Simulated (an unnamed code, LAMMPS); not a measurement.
# Molecular dynamics of Li+ PF6- in diethyl carbonate and 1,3-dioxolane at 300 K (100 atoms), part 4 of 4

Wanted: a short trajectory of Li+ PF6- in diethyl carbonate and 1,3-dioxolane at 300 K (100 atoms) with its pair distributions.

unnamed code; Kohn-Sham DFT, PBE+D4, PAW (set soft_2), plane waves.

The cell: 21 C, 13 O, 42 H, 3 P, 18 F and 3 Li. The network of contacts between molecules at the start is that of the classical potential that made the cell. The density was typed from a rule of thumb and may lie off the real one at this temperature. Sampling is at Γ alone, for a cell whose shortest periodic width is 11 Å.

So far. Step 4 (Dynamics at 300 K): Over the second half of 200 fs the temperature averages 318 K with swings of 17 K r.m.s. From first frame to last H has the largest mean square displacement, 0.68 Å² at the end; the farthest move is 1.85 Å. The run spans 0.20 ps, too short for its means to be equilibrium values.

## 7. Another try, on a changed input

The input is spoilt on purpose; the run shows how that looks.

The input, input.yaml:

```yaml
crystal:
  lattice:
    - [10.57902, 0.0, 0.0]
    - [0.0, 10.57902, 0.0]
    - [0.0, 0.0, 10.57902]
  atoms:
    - { symbol: C, position: [0.15914, 0.08597, 0.40484] }
    - { symbol: C, position: [0.15183, 0.97338, 0.48412] }
    - { symbol: O, position: [0.27708, 0.919, 0.50506] }
    - { symbol: C, position: [0.3109, 0.83169, 0.42173] }
    - { symbol: O, position: [0.25148, 0.78562, 0.33489] }
    - { symbol: O, position: [0.42806, 0.7918, 0.46017] }
    - { symbol: C, position: [0.49166, 0.69003, 0.39557] }
    - { symbol: C, position: [0.63215, 0.71926, 0.3699] }
    - { symbol: H, position: [0.21776, 0.1608, 0.44512] }
    - { symbol: H, position: [0.06944, 0.13565, 0.38337] }
    - { symbol: H, position: [0.21438, 0.06817, 0.3161] }
    - { symbol: H, position: [0.12528, 0.99947, 0.57599] }
    - { symbol: H, position: [0.08441, 0.91074, 0.4444] }
    - { symbol: H, position: [0.48253, 0.6047, 0.45938] }
    - { symbol: H, position: [0.4458, 0.67182, 0.30024] }
    - { symbol: H, position: [0.69146, 0.74484, 0.4468] }
    - { symbol: H, position: [0.63245, 0.8029, 0.31388] }
    - { symbol: H, position: [0.67845, 0.63069, 0.32382] }
    - { symbol: C, position: [0.27655, 0.4323, 0.23853] }
    - { symbol: C, position: [0.17148, 0.43452, 0.13857] }
    - { symbol: O, position: [0.0761, 0.5246, 0.17175] }
    - { symbol: C, position: [0.09067, 0.64562, 0.14038] }
    - { symbol: O, position: [0.15846, 0.68386, 0.0559] }
    - { symbol: O, position: [0.00577, 0.71233, 0.20858] }
    - { symbol: C, position: [0.99449, 0.84022, 0.15547] }
    - { symbol: C, position: [0.89171, 0.89789, 0.23511] }
    - { symbol: H, position: [0.24691, 0.38121, 0.32734] }
    - { symbol: H, position: [0.31457, 0.52578, 0.26051] }
    - { symbol: H, position: [0.35908, 0.38071, 0.2035] }
    - { symbol: H, position: [0.2093, 0.45421, 0.04195] }
    - { symbol: H, position: [0.12626, 0.33893, 0.13951] }
    - { symbol: H, position: [0.0769, 0.89893, 0.17662] }
    - { symbol: H, position: [0.97071, 0.83736, 0.05521] }
    - { symbol: H, position: [0.87434, 0.99777, 0.22558] }
    - { symbol: H, position: [0.92446, 0.89524, 0.334] }
    - { symbol: H, position: [0.80394, 0.84067, 0.23252] }
    - { symbol: C, position: [0.18679, 0.47073, 0.56131] }
    - { symbol: C, position: [0.22282, 0.5296, 0.6869] }
    - { symbol: O, position: [0.35432, 0.57761, 0.66623] }
    - { symbol: C, position: [0.39373, 0.66769, 0.74507] }
    - { symbol: O, position: [0.33559, 0.70285, 0.84225] }
    - { symbol: O, position: [0.50489, 0.70984, 0.70171] }
    - { symbol: C, position: [0.56557, 0.79323, 0.78327] }
    - { symbol: C, position: [0.63912, 0.89503, 0.70365] }
    - { symbol: H, position: [0.15857, 0.54672, 0.49034] }
    - { symbol: H, position: [0.10177, 0.4097, 0.5762] }
    - { symbol: H, position: [0.26958, 0.40974, 0.53585] }
    - { symbol: H, position: [0.17133, 0.61182, 0.71776] }
    - { symbol: H, position: [0.2297, 0.45403, 0.75907] }
    - { symbol: H, position: [0.4926, 0.82355, 0.84792] }
    - { symbol: H, position: [0.63189, 0.73393, 0.8375] }
    - { symbol: H, position: [0.709, 0.94671, 0.75861] }
    - { symbol: H, position: [0.57238, 0.96745, 0.65382] }
    - { symbol: H, position: [0.6886, 0.84946, 0.62513] }
    - { symbol: C, position: [0.88531, 0.53792, 0.80002] }
    - { symbol: C, position: [0.92256, 0.67813, 0.78939] }
    - { symbol: O, position: [0.95202, 0.68815, 0.65259] }
    - { symbol: C, position: [0.88544, 0.59746, 0.59066] }
    - { symbol: O, position: [0.88842, 0.48728, 0.67517] }
    - { symbol: H, position: [0.78679, 0.53306, 0.83445] }
    - { symbol: H, position: [0.94466, 0.48234, 0.87177] }
    - { symbol: H, position: [0.00957, 0.70493, 0.83773] }
    - { symbol: H, position: [0.84298, 0.74235, 0.81408] }
    - { symbol: H, position: [0.78465, 0.61408, 0.58087] }
    - { symbol: H, position: [0.92214, 0.56583, 0.50041] }
    - { symbol: C, position: [0.55487, 0.28104, 0.76436] }
    - { symbol: C, position: [0.51106, 0.36374, 0.87207] }
    - { symbol: O, position: [0.59476, 0.31932, 0.96924] }
    - { symbol: C, position: [0.70661, 0.26385, 0.90557] }
    - { symbol: O, position: [0.68701, 0.28071, 0.77859] }
    - { symbol: H, position: [0.42042267, 0.13707, 0.14048] }
    - { symbol: H, position: [0.52471, 0.18108, 0.76117] }
    - { symbol: H, position: [0.40918, 0.35213, 0.89703] }
    - { symbol: H, position: [0.51629, 0.46311, 0.85855] }
    - { symbol: H, position: [0.78787, 0.31665, 0.93467] }
    - { symbol: H, position: [0.71751, 0.16866, 0.93364] }
    - { symbol: P, position: [0.05625, 0.14184, 0.8316] }
    - { symbol: F, position: [0.92635, 0.13149, 0.9182] }
    [... 16 atom lines left out ...]
    - { symbol: F, position: [0.40174, 0.01895, 0.95342] }
    - { symbol: F, position: [0.46279, 0.83843, 0.07125] }
    - { symbol: F, position: [0.58075, 0.02821, 0.07717] }
    - { symbol: Li, position: [0.81756, 0.31088, 0.65017] }
    - { symbol: Li, position: [0.57787, 0.2102, 0.13921] }
    - { symbol: Li, position: [0.268, 0.80747, 0.96304] }
kpoints:
  mp_grid: { grid: [1, 1, 1] }
hamiltonian:
  xc: pbe
  dispersion: d4
scf:
  occupations: { method: gaussian, width: 0.025 }
  max_iter: 75
output:
  forces: true
```

On the command line:

```console
$ dft run input.yaml --threads 4 --pin off --max-ram 8192MiB --backend cpu --events-out ev --progress --plain --runs-dir out
```

Numbers of over 12 decimals in the logs are rounded to 6 here.

Output:

```text
[...]
Crystal: 100 atoms, lattice volume = 1183.958 Å³
Basis set: ecut = 420 eV, 23031 PW (Γ), exchange–correlation on 144×144×144 points (8 copies of the dense FFT grid, shifted against one another)
Bands: 277, of which v1, the nominal top of the filled ones, is band 177 counted from 1 (176 counted from 0)
Symmetry: 1 space group operations
[...]
k-points: 1
[...]
SCF iter   1: F=—  HF=-32632.300445 eV  |F-HF|=—  |Δ(HF+E_count)|=         —  Δρ=6.72e-1  dr2=1.37e4  ethr=1.77e-3  ⟨swp⟩=39.0  Hψ=5749  notcnv=0  defer=86
[...]
SCF iter  30: F=-30004.344699 eV  HF=-30004.344699 eV  |F-HF|=2.59e-7  |Δ(HF+E_count)|=   2.26e-6  Δρ=3.81e-6  dr2=3.63e-7  ethr=2.82e-10  ⟨swp⟩=7.0  Hψ=908  notcnv=0
[...]
SCF 1 converged in 30 iterations: F = -30004.344699 eV  dr2 = 3.63e-7
[...]
SCF converged after 30 iterations
Free energy (F): -30004.344699 eV
[...]
Internal energy: -30004.344699 eV  (E = F + TS)
E sigma→0 (E₀):  -30004.344699 eV
Entropy (-TS):   -0.000000 eV (-0.000 meV/atom)
Fermi energy:    2.387862 eV
[...]
--- Forces (eV/Å), atoms counted from 1 ---
  atom   1  C      1.24795618     2.13160600    -1.89368509
  atom   2  C      0.72218319     0.15854472     0.19062099
  atom   3  O     -0.71669498     0.18440433    -0.36570719
  atom   4  C      1.33017491    -1.60538997     0.34881799
  atom   5  O     -0.25706793     0.32223153    -0.10311891
  atom   6  O     -0.00599605     0.50259842    -0.24432632
  atom   7  C      0.04983308    -1.12538020    -0.17103570
  atom   8  C     -0.67574158    -1.79696301    -0.77744069
  atom   9  H      0.12003696     0.11504130     0.68272906
  atom  10  H      0.07360941    -0.65946704    -0.00108149
  atom  11  H     -0.89373295    -0.20215174     0.20215771
  atom  12  H     -0.67968963     0.23592041     1.55053394
  atom  13  H     -0.40748313    -1.39202843    -0.27257710
  atom  14  H     -0.06823058     0.65117763    -0.72232142
[...]
atom  99  Li     2.07280931     1.11639426    -0.23095572
  atom 100  Li    -0.27619986    -0.34403283     0.27714387
  max |Σ_I F_I| component: 6.89e-4 eV/Å
```

Wall time 27 s (4 threads of Arm Neoverse V2, shared host); peak memory 1.3 GiB.

The run converged on the changed input; its numbers don't describe the system as set up.

The fault in the input: atoms that overlap (crystal.atoms[70].position = [0.42042267, 0.13707, 0.14048]). The fix is to restore the position.

## 8. Outcome

```json
{
 "mean temperature, second half": "317.8 K",
 "temperature swing, second half": "17.36 K",
 "free energy per atom": "-307.6125 eV/atom",
 "pressure": "0.08418 GPa",
 "r.m.s. force component": "0.7033 eV/Å",
 "gap (highest filled to lowest empty level)": "4.968 eV",
 "wall time of the 4 DFT runs": "33 min"
}
```

What this shows: Over the second half of 200 fs the temperature averages 318 K with swings of 17 K r.m.s. The run spans 0.20 ps, too short for its means to be equilibrium values. Between filled and empty levels lie 4.97 eV (at Γ alone); a semilocal functional tends to put such gaps too low. In a disordered cell it changes from sample to sample and from frame to frame.

**Limits.** The program warns that the dispersion model switches its C6 values near this geometry, which can put artefacts into forces and pressure. The pressure of a single frame lacks the kinetic term, about 0.37 GPa here.

[Logs are printed without paths, hosts, clocks, repeated set-up lines and the standing remarks that a program may print on its own settings, such as how far it seeks lower states.]

[Hosts, paths, dates, database ids (printed as entryN), source tags and the programs' standing remarks are cut or masked in the printed files.]
